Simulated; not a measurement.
```
The 1T-NiTe2 bilayer (AA) between two gates
1.0
     3.79490    0.00000    0.00000
    -1.89745    3.28648    0.00000
     0.00000    0.00000   46.20980
Te Ni
4 2
Direct
  0.66667 0.33333 0.41441
  0.33333 0.66667 0.47228
  0.66667 0.33333 0.52772
  0.33333 0.66667 0.58559
  0.00000 0.00000 0.44390
  0.00000 0.00000 0.55610
# method: plane-wave DFT, PBE-D3(BJ), built-in PAW (and 1 further level or step)
# program: unnamed code
# settings of one run: cutoff 420 eV, 24×24×1 k-mesh, Fermi-Dirac occupations, smearing width 0.02585 eV, 2 layers, stack 1T-NiTe2 bilayer (AA), gates two, opposite, displacement field 0, PAW set soft 2, distance from the layer to a gate 5 Å
# cost: 9 runs, 22 min in all on 4 threads of Arm Neoverse V1, shared host (the runs of this entry)
# notes: This run has no spin polarisation, although Ni can carry a moment. The program’s warnings: xc potential rough in thin density. The main runs have no spin polarisation; a magnetic state could lie lower and would change these results. Spin-orbit coupling is left out, which matters for the bands of elements this heavy.
# gap with uncharged gates: none
# electrostatic distance between the gates: 7.28 Å
# geometric distance between the gates: 17.9 Å
# gap at 3.62 V/nm: none
```

[Logs are printed without paths, hosts, clocks, repeated set-up lines and the standing remarks that a program may print on its own settings, such as how far it seeks lower states.]

[Hosts, paths, dates, database ids (printed as entryN), source tags and the programs' standing remarks are cut or masked in the printed files.]

[Maps of the electrostatic potential energy from the program leave out the sawtooth potential of an applied field or a dipole correction, so their vacuum need not be flat; planar profiles and work functions include it.]
